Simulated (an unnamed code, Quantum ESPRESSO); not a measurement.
# Work-function anisotropy of Ta, part 4 of 7

Which face of Ta holds its electrons most tightly, and does packing explain the order?

Quantum ESPRESSO 7.5; plane-wave DFT, PBE, GBRV ultrasoft pseudopotentials; geometry and cross-check by the unnamed code with PAW datasets.

So far. Step 6 (Electrostatic potential of (110)): On (110) the work function under LDA lies +0.23 eV from PBE's. Step 7 (Relaxation with the unnamed code of (100)): The relaxation lowers the energy by 64 meV an atom. Held were the atoms numbered 3; the forces quoted are those on the free ones.

### 8. Ground state of (100), PBE

Level of this step: plane-wave DFT, PBE, GBRV ultrasoft pseudopotentials (Quantum ESPRESSO 7.5).

Contents of 100.pbe.in:

```
&control
  prefix = '100.pbe'
  outdir = './out'
  pseudo_dir = './pseudo'
  calculation = 'scf'
  tprnfor = .true.
/
&system
  ibrav = 0
  nat = 5
  ntyp = 1
  ecutwfc = 40
  ecutrho = 200
  occupations = 'smearing'
  smearing = 'mv'
  degauss = 0.02
/
&electrons
  conv_thr = 1e-07
  mixing_beta = 0.4
  electron_maxstep = 120
  mixing_mode = 'local-TF'
/
ATOMIC_SPECIES
  Ta  180.9479  ta_pbe_v1.uspp.F.UPF
CELL_PARAMETERS angstrom
  3.31000000000000 0.00000000000000 0.00000000000000
  0.00000000000000 3.31000000000000 0.00000000000000
  0.00000000000000 0.00000000000000 22.62000000000000
ATOMIC_POSITIONS crystal
  Ta  -0.000000000000 0.000000000000 0.361373252217
  Ta  0.500000000000 0.500000000000 0.425149560229
  Ta  0.000000000000 0.000000000000 0.500000000000
  Ta  0.500000000000 0.500000000000 0.574850515298
  Ta  -0.000000000000 0.000000000000 0.638626833090
K_POINTS automatic
  8 8 1 0 0 0
```

On the command line:

```console
OMP_NUM_THREADS=1 mpirun -n 4 pw.x -nk 4 -in 100.pbe.in > 100.pbe.out
```

The log of the run:

```text
[banner, memory and clock lines left out]
Program PWSCF v.7.5 starts

          URL

     Message from routine setup:
     using ibrav=0 with symmetry is DISCOURAGED, use correct ibrav instead

     G-vector sticks info

     bravais-lattice index     =            0
     lattice parameter (alat)  =       6.2550  a.u.
     unit-cell volume          =    1672.4194 (a.u.)^3
     number of atoms/cell      =            5
     number of atomic types    =            1
     number of electrons       =        65.00
     number of Kohn-Sham states=           40
     kinetic-energy cutoff     =      40.0000  Ry
     charge density cutoff     =     200.0000  Ry
     scf convergence threshold =      1.0E-07
     mixing beta               =       0.4000
     number of iterations used =            8  local-TF  mixing
     Exchange-correlation= SLA  PW   PBE  PBE
                           (   1   4   3   4   0   0   0)

     celldm(1)=   6.254993  celldm(2)=   0.000000  celldm(3)=   0.000000
     celldm(4)=   0.000000  celldm(5)=   0.000000  celldm(6)=   0.000000

     crystal axes: (cart. coord. in units of alat)
               a(1) = (   1.000000   0.000000   0.000000 )
               a(2) = (   0.000000   1.000000   0.000000 )
               a(3) = (   0.000000   0.000000   6.833837 )

     reciprocal axes: (cart. coord. in units 2 pi/alat)
               b(1) = (  1.000000  0.000000  0.000000 )
               b(2) = (  0.000000  1.000000  0.000000 )
               b(3) = (  0.000000  0.000000  0.146331 )

     PseudoPot. # 1 for Ta read from file:
     ./pseudo/ta_pbe_v1.uspp.F.UPF
     Pseudo is Ultrasoft + core correction, Zval = 13.0
     Generated by new atomic code, or converted to UPF format
     Using radial grid of  921 points,  7 beta functions with:
                l(1) =   0
                l(2) =   0
                l(3) =   1
                l(4) =   1
                l(5) =   2
                l(6) =   2
                l(7) =   3
     Q(r) pseudized with  6 coefficients,  rinner =    1.300   1.300   1.300
                                                       1.300   1.300   1.300
                                                       1.300

     atomic species   valence    mass     pseudopotential
     Ta               13.00   180.94790     Ta( 1.00)

     16 Sym. Ops., with inversion, found

   Cartesian axes

     site n.     atom                  positions (alat units)
         1        Ta     tau(   1) = (   0.0000000   0.0000000   2.4695659  )
         2        Ta     tau(   2) = (   0.5000000   0.5000000   2.9054027  )
         3        Ta     tau(   3) = (   0.0000000   0.0000000   3.4169184  )
         4        Ta     tau(   4) = (   0.5000000   0.5000000   3.9284346  )
         5        Ta     tau(   5) = (   0.0000000   0.0000000   4.3642716  )

     number of k points=    15  Marzari-Vanderbilt smearing, width (Ry)=  0.0200
                       cart. coord. in units 2pi/alat
        k(    1) = (   0.0000000   0.0000000   0.0000000), wk =   0.0312500
        k(    2) = (   0.0000000   0.1250000   0.0000000), wk =   0.1250000
        k(    3) = (   0.0000000   0.2500000   0.0000000), wk =   0.1250000
        k(    4) = (   0.0000000   0.3750000   0.0000000), wk =   0.1250000
        k(    5) = (   0.0000000  -0.5000000   0.0000000), wk =   0.0625000
        k(    6) = (   0.1250000   0.1250000   0.0000000), wk =   0.1250000
        k(    7) = (   0.1250000   0.2500000   0.0000000), wk =   0.2500000
        k(    8) = (   0.1250000   0.3750000   0.0000000), wk =   0.2500000
        k(    9) = (   0.1250000  -0.5000000   0.0000000), wk =   0.1250000
        k(   10) = (   0.2500000   0.2500000   0.0000000), wk =   0.1250000
        k(   11) = (   0.2500000   0.3750000   0.0000000), wk =   0.2500000
        k(   12) = (   0.2500000  -0.5000000   0.0000000), wk =   0.1250000
        k(   13) = (   0.3750000   0.3750000   0.0000000), wk =   0.1250000
        k(   14) = (   0.3750000  -0.5000000   0.0000000), wk =   0.1250000
        k(   15) = (  -0.5000000  -0.5000000   0.0000000), wk =   0.0312500

     Dense  grid:    79701 G-vectors     FFT dimensions: (  30,  30, 200)

     Smooth grid:    57253 G-vectors     FFT dimensions: (  25,  25, 180)

     Initial potential from superposition of free atoms

     starting charge      64.9944, renormalised to      65.0000

     negative rho (up, down):  4.733E-01 0.000E+00
     Starting wfcs are   65 randomized atomic wfcs

     Self-consistent Calculation

     iteration #  1     ecut=    40.00 Ry     beta= 0.40
     Davidson diagonalization with overlap
     ethr =  1.00E-02,  avg # of iterations =  2.0

     negative rho (up, down):  4.775E-01 0.000E+00

     total energy              =    -709.27328674 Ry
     estimated scf accuracy    <       3.45307655 Ry

     iteration #  2     ecut=    40.00 Ry     beta= 0.40
     Davidson diagonalization with overlap
     ethr =  5.31E-03,  avg # of iterations =  1.0

     negative rho (up, down):  4.883E-01 0.000E+00

     total energy              =    -708.95902470 Ry
     estimated scf accuracy    <       1.79287582 Ry

     iteration #  3     ecut=    40.00 Ry     beta= 0.40
     Davidson diagonalization with overlap
     ethr =  2.76E-03,  avg # of iterations =  3.5

     negative rho (up, down):  4.810E-01 0.000E+00

     total energy              =    -708.97498336 Ry
     estimated scf accuracy    <       0.81215965 Ry

     iteration #  4     ecut=    40.00 Ry     beta= 0.40
     Davidson diagonalization with overlap
     ethr =  1.25E-03,  avg # of iterations =  3.7

     negative rho (up, down):  4.852E-01 0.000E+00

     total energy              =    -709.29223331 Ry
     estimated scf accuracy    <       2.97207724 Ry

     iteration #  5     ecut=    40.00 Ry     beta= 0.40
     Davidson diagonalization with overlap
     ethr =  1.25E-03,  avg # of iterations =  1.0

     negative rho (up, down):  4.879E-01 0.000E+00

     total energy              =    -709.17649661 Ry
     estimated scf accuracy    <       2.24836796 Ry

     iteration #  6     ecut=    40.00 Ry     beta= 0.40
     Davidson diagonalization with overlap
     ethr =  1.25E-03,  avg # of iterations =  1.3

     negative rho (up, down):  4.891E-01 0.000E+00

     total energy              =    -709.12064405 Ry
     estimated scf accuracy    <       0.98095937 Ry

     iteration #  7     ecut=    40.00 Ry     beta= 0.40
     Davidson diagonalization with overlap
     ethr =  1.25E-03,  avg # of iterations =  1.5

     negative rho (up, down):  4.918E-01 0.000E+00

[...]
negative rho (up, down):  4.921E-01 0.000E+00

     End of self-consistent calculation

          k = 0.0000 0.0000 0.0000 (  7143 PWs)   bands (ev):

   -63.3431 -63.3428 -62.7645 -62.4307 -62.4215 -29.9683 -29.9656 -29.8063
   -29.8063 -29.7919 -29.7919 -29.4373 -29.2611 -29.2611 -29.0166 -28.7754
   -28.7754 -28.7603 -28.6579 -28.6579  -2.9256  -1.4511   0.5677   0.7433
     1.0965   1.4183   1.7560   3.4403   4.5115   4.6771   5.0921   5.1759
     5.1759   5.3517   5.3518   5.5874   5.7271   5.7271   6.1108   7.1416

          k = 0.0000 0.1250 0.0000 (  7139 PWs)   bands (ev):

   -63.3410 -63.3408 -62.7618 -62.4307 -62.4232 -29.9879 -29.9815 -29.8379
   -29.8353 -29.7871 -29.7754 -29.4051 -29.3394 -29.2506 -28.9392 -28.8545
   -28.7879 -28.6956 -28.6934 -28.6823  -2.5986  -1.1900   0.6725   0.9555
     1.2965   1.4657   1.9751   3.4081   4.2625   4.4282   4.6033   4.6776
     5.0108   5.0924   5.4280   5.5908   5.8014   6.4416   6.6168   6.8489

          k = 0.0000 0.2500 0.0000 (  7165 PWs)   bands (ev):

   -63.3360 -63.3358 -62.7553 -62.4306 -62.4272 -30.0468 -30.0159 -29.9173
   -29.9134 -29.7397 -29.7339 -29.4391 -29.3733 -29.2199 -28.8909 -28.8705
   -28.8207 -28.7486 -28.7404 -28.6719  -1.6962  -0.5429   0.7397   1.2711
     1.3589   1.8944   2.8694   3.6500   3.6767   3.8848   4.0369   4.4003
     4.4392   4.9756   5.2233   6.0198   6.2773   6.3998   6.7910   6.9086

          k = 0.0000 0.3750 0.0000 (  7180 PWs)   bands (ev):

   -63.3310 -63.3309 -62.7486 -62.4315 -62.4305 -30.1047 -30.0439 -30.0079
   -29.9813 -29.6899 -29.6885 -29.5038 -29.3738 -29.1722 -28.9158 -28.8566
   -28.8556 -28.8342 -28.7035 -28.6947  -0.4772   0.0490   0.6534   1.1315
     1.5052   2.5289   3.1814   3.4446   3.7790   3.8321   3.8432   4.0642
     4.4022   4.9284   5.6920   5.9146   6.3420   6.5037   6.9150   7.2683

          k = 0.0000-0.5000 0.0000 (  7196 PWs)   bands (ev):

   -63.3290 -63.3288 -62.7458 -62.4333 -62.4305 -30.1242 -30.0534 -30.0464
   -30.0139 -29.6689 -29.6683 -29.5289 -29.3774 -29.1411 -28.9430 -28.8814
   -28.8730 -28.8149 -28.7264 -28.6821   0.1977   0.3152   0.6647   1.1897
     1.2161   2.9966   3.0333   3.2228   3.5511   3.8724   3.9787   4.0179
     4.1569   5.2324   5.6622   6.0270   6.7434   6.9072   7.1070   7.4631

          k = 0.1250 0.1250 0.0000 (  7165 PWs)   bands (ev):

   -63.3391 -63.3389 -62.7594 -62.4305 -62.4244 -29.9980 -29.9863 -29.8472
   -29.8303 -29.8155 -29.8059 -29.3905 -29.3313 -29.2947 -28.9027 -28.8690
   -28.7907 -28.7538 -28.6960 -28.6634  -2.2838  -0.9156   0.8443   1.2122
     1.4556   1.7650   1.9369   3.3030   3.8055   4.1298   4.3805   4.7023
     4.8413   5.1369   5.3313   5.4292   5.6117   6.4678   6.6293   7.2738

          k = 0.1250 0.2500 0.0000 (  7148 PWs)   bands (ev):

   -63.3345 -63.3343 -62.7534 -62.4300 -62.4275 -30.0370 -30.0082 -29.9193
   -29.9117 -29.7909 -29.7799 -29.4166 -29.3771 -29.2672 -28.8972 -28.8710
   -28.8190 -28.7732 -28.7009 -28.6930  -1.4207  -0.2337   1.0441   1.6052
     1.6831   1.9669   2.7431   3.3842   3.3959   3.5943   3.9416   4.1604
     4.4989   4.9839   5.0660   5.5289   5.9455   6.2282   6.7308   7.5070

          k = 0.1250 0.3750 0.0000 (  7155 PWs)   bands (ev):

   -63.3298 -63.3297 -62.7473 -62.4307 -62.4296 -30.0872 -30.0353 -30.0008
   -29.9844 -29.7478 -29.7365 -29.5124 -29.3649 -29.2332 -28.9088 -28.8932
   -28.8164 -28.7832 -28.7225 -28.7197  -0.2595   0.3829   0.9918   1.4491
     1.7752   2.4094   2.9539   3.2690   3.4343   3.6003   3.7756   4.2642
     4.6426   4.6966   5.3035   5.5260   6.3091   6.5209   6.7677   7.2836

          k = 0.1250-0.5000 0.0000 (  7168 PWs)   bands (ev):

   -63.3279 -63.3277 -62.7447 -62.4321 -62.4294 -30.1071 -30.0461 -30.0351
   -30.0163 -29.7198 -29.7182 -29.5615 -29.3544 -29.2217 -28.9189 -28.8690
   -28.8497 -28.7919 -28.7388 -28.7147   0.5283   0.5980   0.8919   1.3670
     1.5092   2.7341   2.8769   3.1370   3.2813   3.2882   3.9688   4.4447
     4.6996   5.2335   5.5092   5.7478   6.2171   6.6794   7.1134   7.1744

          k = 0.2500 0.2500 0.0000 (  7125 PWs)   bands (ev):

   -63.3307 -63.3305 -62.7488 -62.4286 -62.4282 -30.0317 -30.0019 -29.9473
   -29.9227 -29.8544 -29.8519 -29.4045 -29.3733 -29.3732 -28.9007 -28.8343
   -28.8259 -28.7861 -28.7668 -28.6751  -0.6998   0.5492   1.6861   2.0491
     2.2096   2.4832   2.6084   2.9640   3.2092   3.2626   3.5940   3.7149
     3.8930   5.0872   5.1780   5.2171   5.5354   6.1109   6.8166   8.2200

          k = 0.2500 0.3750 0.0000 (  7125 PWs)   bands (ev):

   -63.3269 -63.3267 -62.7441 -62.4290 -62.4272 -30.0537 -30.0230 -30.0063
   -29.9941 -29.8428 -29.8358 -29.5268 -29.3587 -29.3372 -28.9097 -28.8563
   -28.8040 -28.8022 -28.7815 -28.7030   0.1845   1.2461   1.6465   1.9657
     2.0550   2.6787   2.8973   3.0689   3.1760   3.4036   3.4059   3.9239
     4.1594   4.9905   5.3298   5.4311   5.5871   6.5070   6.8658   7.9137

          k = 0.2500-0.5000 0.0000 (  7140 PWs)   bands (ev):

   -63.3253 -63.3252 -62.7421 -62.4294 -62.4266 -30.0693 -30.0383 -30.0321
   -30.0270 -29.8232 -29.8202 -29.5881 -29.3445 -29.3043 -28.9670 -28.8414
   -28.7939 -28.7792 -28.7712 -28.7531   0.8809   1.1012   1.3750   1.9209
     2.0595   2.6505   2.7901   2.8975   3.1126   3.6507   3.6823   4.2291
     4.7911   4.8313   5.5147   5.6345   5.9231   6.7186   7.0427   7.8024

          k = 0.3750 0.3750 0.0000 (  7119 PWs)   bands (ev):

   -63.3240 -63.3238 -62.7408 -62.4273 -62.4249 -30.0486 -30.0481 -30.0400
   -30.0161 -29.8918 -29.8801 -29.5144 -29.4493 -29.2856 -28.9246 -28.9101
   -28.8590 -28.8030 -28.7648 -28.6857   0.4927   1.1839   1.9795   2.1130
     2.6117   2.9745   2.9992   3.1905   3.4194   3.4290   3.4696   3.6819
     3.9538   5.5176   5.6649   5.7514   5.7627   6.8064   7.0523   8.2075

          k = 0.3750-0.5000 0.0000 (  7118 PWs)   bands (ev):

   -63.3228 -63.3226 -62.7395 -62.4266 -62.4239 -30.0676 -30.0654 -30.0492
   -30.0452 -29.8922 -29.8794 -29.5329 -29.4421 -29.2468 -28.9685 -28.9578
   -28.8386 -28.8342 -28.7098 -28.7092   0.6884   0.8437   2.0426   2.0778
     2.8502   2.8809   2.8884   3.0441   3.4657   3.5369   3.6388   4.1356
     4.1642   5.7747   5.8284   6.2600   6.5684   7.0276   7.2073   8.3432

          k =-0.5000-0.5000 0.0000 (  7136 PWs)   bands (ev):

   -63.3217 -63.3215 -62.7384 -62.4255 -62.4227 -30.0908 -30.0908 -30.0549
   -30.0549 -29.9056 -29.8853 -29.4800 -29.4800 -29.2165 -29.0287 -28.9458
   -28.8723 -28.8723 -28.6900 -28.6900   0.5801   0.6967   2.0572   2.1436
     2.8753   2.8753   3.1929   3.1929   3.1969   3.5379   3.5379   4.4500
     4.4500   6.5837   6.5837   7.0208   7.0208   7.1735   7.2964   8.5025

     the Fermi energy is     4.6063 ev

!    total energy              =    -709.14273967 Ry
     estimated scf accuracy    <       0.00000001 Ry
     smearing contrib. (-TS)   =       0.00124753 Ry
     internal energy E=F+TS    =    -709.14398720 Ry

     The total energy is F=E-TS. E is the sum of the following terms:
     one-electron contribution =   -4154.67019703 Ry
     hartree contribution      =    2075.61357897 Ry
     xc contribution           =    -211.03260672 Ry
     ewald contribution        =    1580.94523758 Ry

     convergence has been achieved in  23 iterations

     negative rho (up, down):  4.921E-01 0.000E+00

     Forces acting on atoms (cartesian axes, Ry/au):

     atom    1 type  1   force =     0.00000000    0.00000000    0.00062398
     atom    2 type  1   force =     0.00000000    0.00000000   -0.00045987
     atom    3 type  1   force =     0.00000000    0.00000000    0.00000000
     atom    4 type  1   force =     0.00000000    0.00000000    0.00045987
     atom    5 type  1   force =     0.00000000    0.00000000   -0.00062398

     Total force =     0.001096     Total SCF correction =     0.000409
     SCF correction compared to forces is large: reduce conv_thr to get better values

     XML data file, charge density, pseudopotentials, collected wavefunctions

```

This step gave:

```
free energy  : -9648.3785 eV
Fermi energy : 4.606 eV
```

### 9. Electrostatic potential of (100)

Contents of 100.pbe.pot.in:

```
&inputpp
  prefix = '100.pbe'
  outdir = './out'
  filplot = '100.pbe.pot.dat'
  plot_num = 11
/
```

On the command line:

```console
OMP_NUM_THREADS=1 mpirun -n 4 pp.x -in 100.pbe.pot.in > 100.pbe.pot.out
```

The log of the run:

```text
[banner, memory and clock lines left out]
Program POST-PROC v.7.5 starts

          URL

     ./out/100.pbe.save/

     IMPORTANT: XC functional enforced from input :
     Exchange-correlation= PBE
                           (   1   4   3   4   0   0   0)
     Any further DFT definition will be discarded
     Please, verify this is what you really want

     negative rho (up, down):  4.921E-01 0.000E+00

     Calling punch_plot, plot_num =  11
     Writing data to file  100.pbe.pot.dat
     Message from routine chdens:
     namelist plot not found or invalid, exiting
```

This step gave:

* work function of the upper face: 3.758 eV
* slope of the potential above: 0.001355 eV/Å
* upper vacuum line continued to the top atoms, over the Fermi level: 3.750 eV
* work function of the lower face: 3.758 eV
* slope of the potential below: -9.76e-4 eV/Å
* lower vacuum line continued to the bottom atoms, over the Fermi level: 3.753 eV

The potential energy, planar mean oscillates, so the rows of the table below give means over windows of 1 Å about each position, cut where the curve ends. Its maxima inside the range that stand out by 2 % of the span (Å: eV): 9.7: -4.90, 11.3: -4.96, 12.9: -4.90. Its minima: 8.8: -7.92, 10.5: -5.79, 12.1: -5.79, 13.8: -7.92.

Electrostatic potential energy of an electron; zero at the Fermi level. Potential energy, planar mean against z; means over each step:

```csv
z (Å),"potential energy, planar mean (eV)"
0,3.76
1,3.76
2,3.76
3,3.76
4,3.75
5,3.70
6,3.28
7,0.155
8,-5.15
9,-6.97
10,-5.26
11,-5.32
12,-5.53
13,-5.46
14,-6.86
15,-3.70
16,2.05
17,3.54
18,3.73
19,3.76
20,3.76
21,3.76
22,3.76
```

(Part 4 of 7 ends here.)

[Logs are printed without paths, hosts, clocks, repeated set-up lines and the standing remarks that a program may print on its own settings, such as how far it seeks lower states.]

[Hosts, paths, dates, database ids (printed as entryN), source tags and the programs' standing remarks are cut or masked in the printed files.]

[Maps of the electrostatic potential energy from the unnamed code leave out the sawtooth potential of an applied field or a dipole correction, so their vacuum need not be flat; planar profiles and work functions include it.]
